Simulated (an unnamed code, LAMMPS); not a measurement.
# A vacancy of Al at several sites of amorphous 28Y2O3-72Al2O3 (mol %) (90 atoms), part 3 of 4

At which site of amorphous 28Y2O3-72Al2O3 (mol %) (90 atoms) does a vacancy of Al cost least, and what about the site decides it?

unnamed code; Kohn-Sham DFT, RPBE, PAW (set soft_2), plane waves.

The cell: 10 Y, 26 Al and 54 O. The quench rate of 20 K/ps far exceeds what a furnace or splat quench reaches. The starting topology of bonds comes from the classical model. Only the Γ point is sampled, in a cell whose shortest periodic width is 10 Å.

So far. Step 2 (Single point at the start): The r.m.s. force at the start is 0.52 eV/Å. Step 3 (Relaxation): The relaxation converged after 9 steps, 1.96 eV below its start, with a largest force component of 0.031 eV/Å.

### Step 5. Vacancy of Al, site Al19

The site has 4 bonded neighbours (O4) at 1.76 Å on average, by cutoffs that count no bonds between two metal atoms or like ions. The change is made in the relaxed cell and the atoms are relaxed again, with spin allowed.

Input file input.yaml:

```yaml
crystal:
  lattice:
    - [10.29549, 0.0, 0.0]
    - [0.0, 10.29549, 0.0]
    - [0.0, 0.0, 10.29549]
  atoms:
    [... atom lines 1 to 15 left out ...]
    - { symbol: Al, position: [0.91163, 0.03141, 0.72624] }
    - { symbol: Al, position: [0.6251, 0.95279, 0.64214] }
    - { symbol: Al, position: [0.957, 0.26283, 0.99445] }
    - { symbol: Al, position: [0.59743, 0.46225, 0.05477] }
    - { symbol: Al, position: [0.42771, 0.25126, 0.45328] }
    - { symbol: Al, position: [0.8876, 0.55827, 0.93702] }
    - { symbol: Al, position: [0.37996, 0.91686, 0.47836] }
    [... atom lines 23 to 89 left out ...]
magnetization:
  spin_polarized: true
kpoints:
  mp_grid: { grid: [1, 1, 1] }
hamiltonian:
  xc: rpbe
scf:
  occupations: { method: fermi_dirac, width: 0.025 }
  lower_state_search: "off"
output:
  forces: true
  eigenvalues: true
relax:
  f_tol: 0.05
  max_steps: 90
```

Command:

```
dft run input.yaml --threads 4 --pin off --max-ram 8192MiB --backend cpu --events-out ev --progress --plain --runs-dir out
```

Numbers of over 12 decimals in the logs are rounded to 6 here.

The program printed:

```text
[...]
Crystal: 89 atoms, lattice volume = 1091.292 Å³
Basis set: ecut = 420 eV, 21247 PW (Γ), exchange–correlation on 144×144×144 points (8 copies of the dense FFT grid, shifted against one another)
Bands: 345, of which v1, the nominal top of the filled ones, is band 255 counted from 1 (254 counted from 0)
Symmetry: 1 space group operations
[...]
k-points: 1
[...]
Starting moments: Σ|m| = 2.4 μB on 4 of 89 sites
[...]
SCF iter   1: F=—  HF=-82968.441065 eV  |F-HF|=—  |Δ(HF+E_count)|=         —  Δρ=5.15e-2 (↑4.73e-2 ↓5.15e-2)  dr2=1.79e2  dr2_m=7.64e-1  M=1.095 μB ∫|m|=1.637 μB  β_m=0.30  ethr=3.10e-3  ⟨swp⟩=6.0  Hψ=2512  notcnv=0  defer=147
[...]
spin=Collinear: Resta preconditioning applied to the charge; magnetization (m = ρ↑ − ρ↓) channel mixes plain (no charge-response kernel on spin).
SCF iter   2: F=—  HF=-82945.598663 eV  |F-HF|=—  |Δ(HF+E_count)|=    2.28e1  Δρ=4.08e-2 (↑2.83e-2 ↓4.08e-2)  dr2=8.20e1  dr2_m=1.60e0  M=2.967 μB ∫|m|=3.149 μB  β_m=0.30  ethr=3.10e-3  ⟨swp⟩=2.0  Hψ=1234  notcnv=0  defer=168
SCF iter   3: F=—  HF=-82933.684002 eV  |F-HF|=—  |Δ(HF+E_count)|=    1.19e1  Δρ=2.86e-2 (↑1.94e-2 ↓2.86e-2)  dr2=3.88e1  dr2_m=1.13e0  M=2.954 μB ∫|m|=3.119 μB  β_m=0.30  ethr=3.10e-3  ⟨swp⟩=2.5  Hψ=1143  notcnv=0  defer=168
[...]
SCF iter  10: F=—  HF=-82926.237906 eV  |F-HF|=—  |Δ(HF+E_count)|=   3.07e-2  Δρ=7.75e-3 (↑1.87e-3 ↓7.75e-3)  dr2=9.64e-1  dr2_m=1.85e-1  M=3.000 μB ∫|m|=3.181 μB  β_m=0.30  ethr=2.21e-4  ⟨swp⟩=2.5  Hψ=682  notcnv=0  defer=168
[...]
spin-set hold released at iteration 10 (site moments contracting): the magnetisation degrees of freedom join the quasi-Newton model from the next iteration; the mixer history was flushed
SCF iter  11: F=—  HF=-82926.523544 eV  |F-HF|=—  |Δ(HF+E_count)|=   2.86e-1  Δρ=1.75e-2 (↑2.20e-3 ↓1.75e-2)  dr2=6.55e0  dr2_m=6.47e-1  M=3.000 μB ∫|m|=3.241 μB  β_m=0.15  ethr=1.89e-4  ⟨swp⟩=2.5  Hψ=910  notcnv=0  defer=168  recentre
SCF iter  12: F=—  HF=-82926.232627 eV  |F-HF|=—  |Δ(HF+E_count)|=   2.91e-1  Δρ=3.43e-3 (↑1.58e-3 ↓3.43e-3)  dr2=1.16e-1  dr2_m=4.89e-2  M=2.999 μB ∫|m|=3.172 μB  β_m=0.16  ethr=1.89e-4  ⟨swp⟩=2.5  Hψ=1023  notcnv=0  defer=168
[...]
SCF iter  27: F=-82926.289699 eV  HF=-82926.289709 eV  |F-HF|=9.27e-6  |Δ(HF+E_count)|=   8.69e-6  Δρ=4.83e-5 (↑1.22e-5 ↓4.83e-5)  dr2=2.46e-5  dr2_m=6.68e-6  M=2.999 μB ∫|m|=3.208 μB  β_m=0.75  ethr=7.43e-9  ⟨swp⟩=2.5  Hψ=2076  notcnv=0
SCF iter  28: F=-82926.289700 eV  HF=-82926.289715 eV  |F-HF|=1.49e-5  |Δ(HF+E_count)|=   6.73e-6  Δρ=3.81e-5 (↑1.05e-5 ↓3.81e-5)  dr2=2.07e-5  dr2_m=3.02e-6  M=2.999 μB ∫|m|=3.209 μB  ethr=4.83e-9  ⟨swp⟩=2.0  Hψ=2053  notcnv=0
SCF 1 converged in 28 iterations: F = -82926.289700 eV  dr2 = 2.07e-5
[...]
relax step   1: F+E_penalty+E_count = -82926.28970048 eV  Δ(F+E_penalty+E_count) = +0.000e0 eV  max|allowed force component| = 1.573e0 eV/Å  Δτ_max = 0.0000 Å  (28 SCF iters, dr2 threshold 6.25e-5 eV, accepted)
[... from here on, the SCF cycles and remarks between the steps are left out ...]
relax step   2: F+E_penalty+E_count = -82926.90422630 eV  Δ(F+E_penalty+E_count) = -6.145e-1 eV  max|allowed force component| = 1.139e0 eV/Å  Δτ_max = 0.1946 Å  (16 SCF iters, dr2 threshold 1.00e-4 eV, accepted)
relax step   3: F+E_penalty+E_count = -82927.22232515 eV  Δ(F+E_penalty+E_count) = -3.181e-1 eV  max|allowed force component| = 6.810e-1 eV/Å  Δτ_max = 0.1722 Å  (14 SCF iters, dr2 threshold 8.11e-5 eV, accepted)
relax step   4: F+E_penalty+E_count = -82927.40632276 eV  Δ(F+E_penalty+E_count) = -1.840e-1 eV  max|allowed force component| = 6.642e-1 eV/Å  Δτ_max = 0.2000 Å  (13 SCF iters, dr2 threshold 1.00e-4 eV, accepted)
relax step   5: F+E_penalty+E_count = -82927.51103099 eV  Δ(F+E_penalty+E_count) = -1.047e-1 eV  max|allowed force component| = 3.147e-1 eV/Å  Δτ_max = 0.1166 Å  (11 SCF iters, dr2 threshold 1.00e-4 eV, accepted)
relax step   6: F+E_penalty+E_count = -82927.55977383 eV  Δ(F+E_penalty+E_count) = -4.874e-2 eV  max|allowed force component| = 3.780e-1 eV/Å  Δτ_max = 0.1336 Å  (12 SCF iters, dr2 threshold 2.22e-5 eV, accepted)
relax step   7: F+E_penalty+E_count = -82927.61717223 eV  Δ(F+E_penalty+E_count) = -5.740e-2 eV  max|allowed force component| = 3.761e-1 eV/Å  Δτ_max = 0.0772 Å  (12 SCF iters, dr2 threshold 3.21e-5 eV, accepted)
relax step   8: F+E_penalty+E_count = -82927.69363794 eV  Δ(F+E_penalty+E_count) = -7.647e-2 eV  max|allowed force component| = 2.790e-1 eV/Å  Δτ_max = 0.2000 Å  (9 SCF iters, dr2 threshold 1.00e-4 eV, accepted)
relax step   9: F+E_penalty+E_count = -82927.73622508 eV  Δ(F+E_penalty+E_count) = -4.259e-2 eV  max|allowed force component| = 1.420e-1 eV/Å  Δτ_max = 0.0435 Å  (7 SCF iters, dr2 threshold 4.28e-5 eV, accepted)
relax step  10: F+E_penalty+E_count = -82927.54146272 eV  Δ(F+E_penalty+E_count) = +1.948e-1 eV  max|allowed force component| = 5.986e-1 eV/Å  Δτ_max = 0.2000 Å  (10 SCF iters, dr2 threshold 5.22e-6 eV, rejected (line search))
relax step  11: F+E_penalty+E_count = -82927.77491079 eV  Δ(F+E_penalty+E_count) = -3.869e-2 eV  max|allowed force component| = 8.591e-2 eV/Å  Δτ_max = 0.0562 Å  (13 SCF iters, accepted)
relax step  12: F+E_penalty+E_count = -82927.76509996 eV  Δ(F+E_penalty+E_count) = +9.811e-3 eV  max|allowed force component| = 1.798e-1 eV/Å  Δτ_max = 0.1000 Å  (12 SCF iters, rejected (line search))
relax step  13: F+E_penalty+E_count = -82927.78775170 eV  Δ(F+E_penalty+E_count) = -1.284e-2 eV  max|allowed force component| = 5.536e-2 eV/Å  Δτ_max = 0.0486 Å  (11 SCF iters, accepted)
relax step  14: F+E_penalty+E_count = -82927.78885403 eV  Δ(F+E_penalty+E_count) = -1.102e-3 eV  max|allowed force component| = 7.154e-2 eV/Å  Δτ_max = 0.0500 Å  (11 SCF iters, accepted)
relax step  15: F+E_penalty+E_count = -82927.79259901 eV  Δ(F+E_penalty+E_count) = -3.745e-3 eV  max|allowed force component| = 3.752e-2 eV/Å  Δτ_max = 0.0223 Å  (9 SCF iters, accepted)
SCF converged after 9 iterations
Magnetization: 2.9997 μB (255.9998 up, 253.0002 down)
Absolute magnetization: 3.3090 μB (∫|ρ↑−ρ↓|, with the PAW one-centre terms)
[...]
Per-site moments (μB) at R_I (Å): [(-0.000771323, 0.909174), (-5.868433604303805e-5, 0.883037), (0.00168203, 0.918267), (-2.7964318425722017e-5, 0.887285), (-0.000531695, [...]
Free energy (F): -82927.792599 eV
[...]
Internal energy: -82927.792183 eV  (E = F + TS)
E sigma→0 (E₀):  -82927.792391 eV
Entropy (-TS):   -0.000416 eV (-0.005 meV/atom)
Fermi energy:    6.468939 eV
[...]
Σ components = -82927.792599   (vs F -82927.792599, Δ=0.00e0)
--- Forces (eV/Å), atoms counted from 1 ---
  atom   1  Y     -0.00139669     0.02148596     0.03752292
  atom   2  Y     -0.00563574    -0.00030257    -0.01741405
  atom   3  Y      0.00533282    -0.02228996    -0.00120342
  atom   4  Y      0.00452389    -0.00296578    -0.00130154
[...]
atom  89  O      0.00389919     0.00532111    -0.00784492
  max |Σ_I F_I| component: 1.13e-4 eV/Å
--- Band table (eV) ---
[...]
--- Relaxed structure (15 steps of the walk, 13 accepted, 0 SCFs on fresh bases) ---
  F+E_penalty+E_count = -82927.79259901 eV   max|allowed force component| = 3.752e-2 eV/Å
  atoms:
    - { symbol: Y, position: [0.126359, 0.415859, 0.535629] }
    - { symbol: Y, position: [0.158217, 0.239886, 0.228963] }
    - { symbol: Y, position: [0.109427, 0.797449, 0.938564] }
    - { symbol: Y, position: [0.733874, 0.705246, 0.181081] }
[...]
- { symbol: O, position: [0.401018, 0.868292, 0.313650] }
```

The job ended after 5.7 min (4 threads of Intel Xeon Platinum 8488C (Sapphire Rapids), shared host; peak memory 2.3 GiB).

The relaxation converged after 15 steps, 1.50 eV below its start, with a largest force component of 0.038 eV/Å.

The surroundings of the place of the removed atom, after relaxation: 10 atoms, nearest first, with positions taken from that point. Atoms keep their numbers of the cell before the removal, where the removed atom was number 19.

```tsv
atom	x	y	z	distance (Å)	bonds	moment (μB)
O81	-1.75	-0.10	0.16	1.76	3	0.03
O48	0.35	1.51	-0.96	1.83	2	0.49
O86	1.04	-1.63	0.39	1.97	2	0.57
O40	0.13	0.09	2.38	2.39	3	0.61
Al27	-1.80	-0.78	-1.43	2.43	4	0.00
O85	-0.28	-0.72	-2.40	2.52	3	0.01
Y6	-1.11	1.77	1.73	2.72	6	0.00
Y7	2.34	-0.21	1.52	2.80	7	0.00
Al21	0.23	0.93	-2.84	3.00	5	0.00
Al13	-2.48	-0.98	1.48	3.05	4	0.00
```

The column of bonds counts only the pairs O-Al within 2.43 Å, O-Y within 3.00 Å; other neighbours, such as metal atoms beside each other in a compound, aren't counted, and periodic images can show an atom twice.

The largest move is 0.97 Å, by O40.

### Step 6. Vacancy of Al, site Al36

The site has 6 bonded neighbours (O6) at 1.94 Å on average. 

input.yaml, the sections that differ from step 5:

```yaml
crystal:
  lattice:
    - [10.29549, 0.0, 0.0]
    - [0.0, 10.29549, 0.0]
    - [0.0, 0.0, 10.29549]
  atoms:
    [... atom lines 1 to 32 left out ...]
    - { symbol: Al, position: [0.12002, 0.76112, 0.49361] }
    - { symbol: Al, position: [0.57548, 0.41585, 0.63988] }
    - { symbol: Al, position: [0.84683, 0.85384, 0.47113] }
    - { symbol: O, position: [0.69797, 0.54856, 0.57793], spin: 0.6 }
    - { symbol: O, position: [0.30139, 0.35999, 0.40937] }
    - { symbol: O, position: [0.22857, 0.04664, 0.23078] }
    - { symbol: O, position: [0.42134, 0.23322, 0.89157] }
    [... atom lines 40 to 89 left out ...]
# magnetization, kpoints, hamiltonian, scf, output, relax: as in step 5
```

The program printed:

```text
[...]
Crystal: 89 atoms, lattice volume = 1091.292 Å³
Basis set: ecut = 420 eV, 21247 PW (Γ), exchange–correlation on 144×144×144 points (8 copies of the dense FFT grid, shifted against one another)
Bands: 346, of which v1, the nominal top of the filled ones, is band 255 counted from 1 (254 counted from 0)
Symmetry: 1 space group operations
[...]
k-points: 1
[...]
Starting moments: Σ|m| = 3.6 μB on 6 of 89 sites
[...]
SCF iter   1: F=—  HF=-82967.768195 eV  |F-HF|=—  |Δ(HF+E_count)|=         —  Δρ=5.03e-2 (↑4.89e-2 ↓5.03e-2)  dr2=2.04e2  dr2_m=6.92e-1  M=2.197 μB ∫|m|=2.653 μB  β_m=0.30  ethr=3.10e-3  ⟨swp⟩=6.0  Hψ=2532  notcnv=0  defer=136
[...]
SCF iter   3: F=—  HF=-82939.852914 eV  |F-HF|=—  |Δ(HF+E_count)|=    9.12e0  Δρ=2.98e-2 (↑2.52e-2 ↓2.98e-2)  dr2=7.10e1  dr2_m=8.70e-1  M=1.037 μB ∫|m|=1.672 μB  β_m=0.30  ethr=3.10e-3  ⟨swp⟩=2.5  Hψ=1166  notcnv=0  defer=170
[...]
SCF iter  14: F=—  HF=-82925.350624 eV  |F-HF|=—  |Δ(HF+E_count)|=   1.42e-2  Δρ=4.42e-3 (↑1.61e-3 ↓4.42e-3)  dr2=3.78e-1  dr2_m=4.71e-2  M=3.000 μB ∫|m|=3.232 μB  β_m=0.30  ethr=1.47e-4  ⟨swp⟩=4.0  Hψ=686  notcnv=0  defer=170
[...]
SCF iter  16: F=—  HF=-82925.357777 eV  |F-HF|=—  |Δ(HF+E_count)|=   5.64e-3  Δρ=3.42e-3 (↑9.90e-4 ↓3.42e-3)  dr2=2.32e-1  dr2_m=3.17e-2  M=3.000 μB ∫|m|=3.241 μB  β_m=0.33  ethr=3.80e-5  ⟨swp⟩=2.0  Hψ=544  notcnv=0  defer=168
[...]
SCF iter  29: F=—  HF=-82925.366051 eV  |F-HF|=—  |Δ(HF+E_count)|=   2.43e-6  Δρ=6.85e-5 (↑1.21e-5 ↓6.85e-5)  dr2=7.06e-5  dr2_m=1.13e-5  M=3.000 μB ∫|m|=3.250 μB  β_m=0.60  ethr=4.69e-8  ⟨swp⟩=1.0  Hψ=660  notcnv=0  defer=168
SCF iter  30: F=-82925.366037 eV  HF=-82925.366050 eV  |F-HF|=1.29e-5  |Δ(HF+E_count)|=   1.73e-6  Δρ=2.84e-5 (↑6.76e-6 ↓2.84e-5)  dr2=1.69e-5  dr2_m=1.75e-6  M=3.000 μB ∫|m|=3.250 μB  ethr=1.23e-8  ⟨swp⟩=17.5  Hψ=3441  notcnv=0
SCF 1 converged in 30 iterations: F = -82925.366037 eV  dr2 = 1.69e-5
[...]
relax step   1: F+E_penalty+E_count = -82925.36603682 eV  Δ(F+E_penalty+E_count) = +0.000e0 eV  max|allowed force component| = 1.774e0 eV/Å  Δτ_max = 0.0000 Å  (30 SCF iters, dr2 threshold 6.25e-5 eV, accepted)
[... from here on, the SCF cycles and remarks between the steps are left out ...]
relax step   2: F+E_penalty+E_count = -82926.20469784 eV  Δ(F+E_penalty+E_count) = -8.387e-1 eV  max|allowed force component| = 1.174e0 eV/Å  Δτ_max = 0.1948 Å  (13 SCF iters, dr2 threshold 1.00e-4 eV, accepted)
relax step   3: F+E_penalty+E_count = -82926.79579364 eV  Δ(F+E_penalty+E_count) = -5.911e-1 eV  max|allowed force component| = 5.515e-1 eV/Å  Δτ_max = 0.1959 Å  (13 SCF iters, dr2 threshold 8.61e-5 eV, accepted)
relax step   4: F+E_penalty+E_count = -82927.02050985 eV  Δ(F+E_penalty+E_count) = -2.247e-1 eV  max|allowed force component| = 7.164e-1 eV/Å  Δτ_max = 0.2000 Å  (14 SCF iters, dr2 threshold 6.72e-5 eV, accepted)
relax step   5: F+E_penalty+E_count = -82927.08079540 eV  Δ(F+E_penalty+E_count) = -6.029e-2 eV  max|allowed force component| = 5.645e-1 eV/Å  Δτ_max = 0.1443 Å  (14 SCF iters, dr2 threshold 1.00e-4 eV, accepted)
relax step   6: F+E_penalty+E_count = -82927.20279095 eV  Δ(F+E_penalty+E_count) = -1.220e-1 eV  max|allowed force component| = 5.863e-1 eV/Å  Δτ_max = 0.2000 Å  (13 SCF iters, dr2 threshold 1.00e-4 eV, accepted)
relax step   7: F+E_penalty+E_count = -82927.32512807 eV  Δ(F+E_penalty+E_count) = -1.223e-1 eV  max|allowed force component| = 2.885e-1 eV/Å  Δτ_max = 0.0729 Å  (10 SCF iters, dr2 threshold 1.00e-4 eV, accepted)
relax step   8: F+E_penalty+E_count = -82927.42706865 eV  Δ(F+E_penalty+E_count) = -1.019e-1 eV  max|allowed force component| = 3.563e-1 eV/Å  Δτ_max = 0.2000 Å  (11 SCF iters, dr2 threshold 2.01e-5 eV, accepted)
relax step   9: F+E_penalty+E_count = -82927.46633363 eV  Δ(F+E_penalty+E_count) = -3.926e-2 eV  max|allowed force component| = 3.393e-1 eV/Å  Δτ_max = 0.0603 Å  (9 SCF iters, dr2 threshold 3.07e-5 eV, accepted)
relax step  10: F+E_penalty+E_count = -82927.46092577 eV  Δ(F+E_penalty+E_count) = +5.408e-3 eV  max|allowed force component| = 4.100e-1 eV/Å  Δτ_max = 0.2000 Å  (11 SCF iters, dr2 threshold 1.00e-4 eV, rejected (line search))
relax step  11: F+E_penalty+E_count = -82927.52996475 eV  Δ(F+E_penalty+E_count) = -6.363e-2 eV  max|allowed force component| = 1.990e-1 eV/Å  Δτ_max = 0.0973 Å  (16 SCF iters, accepted)
relax step  12: F+E_penalty+E_count = -82927.56218810 eV  Δ(F+E_penalty+E_count) = -3.222e-2 eV  max|allowed force component| = 1.642e-1 eV/Å  Δτ_max = 0.1000 Å  (10 SCF iters, dr2 threshold 1.36e-5 eV, accepted)
relax step  13: F+E_penalty+E_count = -82927.61079515 eV  Δ(F+E_penalty+E_count) = -4.861e-2 eV  max|allowed force component| = 3.268e-1 eV/Å  Δτ_max = 0.1456 Å  (11 SCF iters, dr2 threshold 9.27e-6 eV, accepted)
[...]
relax step  17: F+E_penalty+E_count = -82927.83895829 eV  Δ(F+E_penalty+E_count) = -8.356e-2 eV  max|allowed force component| = 3.776e-1 eV/Å  Δτ_max = 0.0706 Å  (9 SCF iters, dr2 threshold 1.00e-4 eV, accepted)
relax step  18: F+E_penalty+E_count = -82927.94998556 eV  Δ(F+E_penalty+E_count) = -1.110e-1 eV  max|allowed force component| = 3.406e-1 eV/Å  Δτ_max = 0.2000 Å  (14 SCF iters, dr2 threshold 1.00e-4 eV, accepted)
relax step  19: F+E_penalty+E_count = -82928.00099450 eV  Δ(F+E_penalty+E_count) = -5.101e-2 eV  max|allowed force component| = 1.822e-1 eV/Å  Δτ_max = 0.0332 Å  (10 SCF iters, dr2 threshold 9.44e-5 eV, accepted)
relax step  20: F+E_penalty+E_count = -82928.13141082 eV  Δ(F+E_penalty+E_count) = -1.304e-1 eV  max|allowed force component| = 2.970e-1 eV/Å  Δτ_max = 0.2000 Å  (15 SCF iters, dr2 threshold 9.49e-6 eV, accepted)
relax step  21: F+E_penalty+E_count = -82928.18143205 eV  Δ(F+E_penalty+E_count) = -5.002e-2 eV  max|allowed force component| = 5.340e-1 eV/Å  Δτ_max = 0.1991 Å  (14 SCF iters, dr2 threshold 2.52e-5 eV, accepted)
relax step  22: F+E_penalty+E_count = -82928.28564795 eV  Δ(F+E_penalty+E_count) = -1.042e-1 eV  max|allowed force component| = 2.073e-1 eV/Å  Δτ_max = 0.0555 Å  (11 SCF iters, dr2 threshold 1.00e-4 eV, accepted)
relax step  23: F+E_penalty+E_count = -82928.45002483 eV  Δ(F+E_penalty+E_count) = -1.644e-1 eV  max|allowed force component| = 3.516e-1 eV/Å  Δτ_max = 0.2000 Å  (13 SCF iters, dr2 threshold 6.47e-6 eV, accepted)
relax step  24: F+E_penalty+E_count = -82928.49897041 eV  Δ(F+E_penalty+E_count) = -4.895e-2 eV  max|allowed force component| = 3.143e-1 eV/Å  Δτ_max = 0.1090 Å  (9 SCF iters, dr2 threshold 1.86e-5 eV, accepted)
relax step  25: F+E_penalty+E_count = -82928.55856647 eV  Δ(F+E_penalty+E_count) = -5.960e-2 eV  max|allowed force component| = 1.593e-1 eV/Å  Δτ_max = 0.0531 Å  (7 SCF iters, dr2 threshold 7.90e-5 eV, accepted)
relax step  26: F+E_penalty+E_count = -82928.51296106 eV  Δ(F+E_penalty+E_count) = +4.561e-2 eV  max|allowed force component| = 4.706e-1 eV/Å  Δτ_max = 0.2000 Å  (10 SCF iters, dr2 threshold 6.52e-6 eV, rejected (line search))
relax step  27: F+E_penalty+E_count = -82928.62650659 eV  Δ(F+E_penalty+E_count) = -6.794e-2 eV  max|allowed force component| = 1.311e-1 eV/Å  Δτ_max = 0.0983 Å  (13 SCF iters, accepted)
relax step  28: F+E_penalty+E_count = -82928.66332123 eV  Δ(F+E_penalty+E_count) = -3.681e-2 eV  max|allowed force component| = 2.449e-1 eV/Å  Δτ_max = 0.1000 Å  (10 SCF iters, dr2 threshold 4.42e-6 eV, accepted)
relax step  29: F+E_penalty+E_count = -82928.68393446 eV  Δ(F+E_penalty+E_count) = -2.061e-2 eV  max|allowed force component| = 2.109e-1 eV/Å  Δτ_max = 0.0998 Å  (8 SCF iters, dr2 threshold 4.06e-5 eV, accepted)
relax step  30: F+E_penalty+E_count = -82928.76520600 eV  Δ(F+E_penalty+E_count) = -8.127e-2 eV  max|allowed force component| = 3.089e-1 eV/Å  Δτ_max = 0.2000 Å  (10 SCF iters, dr2 threshold 3.30e-5 eV, accepted)
relax step  31: F+E_penalty+E_count = -82928.83117098 eV  Δ(F+E_penalty+E_count) = -6.596e-2 eV  max|allowed force component| = 3.912e-1 eV/Å  Δτ_max = 0.1954 Å  (9 SCF iters, dr2 threshold 7.08e-5 eV, accepted)
relax step  32: F+E_penalty+E_count = -82928.85829804 eV  Δ(F+E_penalty+E_count) = -2.713e-2 eV  max|allowed force component| = 4.267e-1 eV/Å  Δτ_max = 0.1796 Å  (8 SCF iters, dr2 threshold 1.00e-4 eV, accepted)
relax step  33: F+E_penalty+E_count = -82928.90150088 eV  Δ(F+E_penalty+E_count) = -4.320e-2 eV  max|allowed force component| = 3.865e-1 eV/Å  Δτ_max = 0.2000 Å  (8 SCF iters, dr2 threshold 1.00e-4 eV, accepted)
relax step  34: F+E_penalty+E_count = -82928.98230905 eV  Δ(F+E_penalty+E_count) = -8.081e-2 eV  max|allowed force component| = 2.429e-1 eV/Å  Δτ_max = 0.0600 Å  (7 SCF iters, dr2 threshold 1.00e-4 eV, accepted)
relax step  35: F+E_penalty+E_count = -82929.01765695 eV  Δ(F+E_penalty+E_count) = -3.535e-2 eV  max|allowed force component| = 2.606e-1 eV/Å  Δτ_max = 0.2000 Å  (9 SCF iters, dr2 threshold 2.33e-5 eV, accepted)
relax step  36: F+E_penalty+E_count = -82929.05329520 eV  Δ(F+E_penalty+E_count) = -3.564e-2 eV  max|allowed force component| = 1.030e-1 eV/Å  Δτ_max = 0.0338 Å  (7 SCF iters, dr2 threshold 2.68e-5 eV, accepted)
relax step  37: F+E_penalty+E_count = -82928.97020148 eV  Δ(F+E_penalty+E_count) = +8.309e-2 eV  max|allowed force component| = 5.151e-1 eV/Å  Δτ_max = 0.2000 Å  (13 SCF iters, rejected (line search))
relax step  38: F+E_penalty+E_count = -82929.07040651 eV  Δ(F+E_penalty+E_count) = -1.711e-2 eV  max|allowed force component| = 4.702e-2 eV/Å  Δτ_max = 0.0742 Å  (12 SCF iters, accepted)
SCF converged after 12 iterations
Magnetization: 2.9994 μB (255.9997 up, 253.0003 down)
Absolute magnetization: 3.3567 μB (∫|ρ↑−ρ↓|, with the PAW one-centre terms)
[...]
Per-site moments (μB) at R_I (Å): [(-0.000292299, 0.906060), (-6.932926304449142e-5, 0.914784), (-0.00752134, 0.901311), (-0.000139706, 0.895886), (-0.00355686, [...]
Free energy (F): -82929.070407 eV
[...]
Internal energy: -82929.070111 eV  (E = F + TS)
E sigma→0 (E₀):  -82929.070259 eV
Entropy (-TS):   -0.000296 eV (-0.003 meV/atom)
Fermi energy:    6.207653 eV
[...]
Σ components = -82929.070407   (vs F -82929.070407, Δ=0.00e0)
--- Forces (eV/Å), atoms counted from 1 ---
  atom   1  Y      0.01503811    -0.00717774     0.00532112
  atom   2  Y     -0.01488189     0.04154586     0.02510312
  atom   3  Y      0.01638324     0.00163563     0.02180595
  atom   4  Y     -0.00404951     0.02583981     0.00074408
[...]
atom  89  O     -0.01767160     0.00700045     0.00908320
  max |Σ_I F_I| component: 2.15e-4 eV/Å
--- Band table (eV) ---
[...]
--- Relaxed structure (38 steps of the walk, 35 accepted, 0 SCFs on fresh bases) ---
  F+E_penalty+E_count = -82929.07040651 eV   max|allowed force component| = 4.702e-2 eV/Å
  atoms:
    - { symbol: Y, position: [0.097898, 0.425617, 0.550770] }
    - { symbol: Y, position: [0.146994, 0.228889, 0.267038] }
    - { symbol: Y, position: [0.091065, 0.780997, 0.930660] }
    - { symbol: Y, position: [0.737285, 0.708454, 0.196581] }
[...]
- { symbol: O, position: [0.413436, 0.855826, 0.346442] }
```

Elapsed: 16 min, on 4 threads; peak memory 2.3 GiB; 59 min of CPU time.

The relaxation converged after 38 steps, 3.70 eV below its start, with a largest force component of 0.047 eV/Å.

(Part 3 of 4 ends here.)

[Logs are printed without paths, hosts, clocks, repeated set-up lines and the standing remarks that a program may print on its own settings, such as how far it seeks lower states.]

[Hosts, paths, dates, database ids (printed as entryN), source tags and the programs' standing remarks are cut or masked in the printed files.]
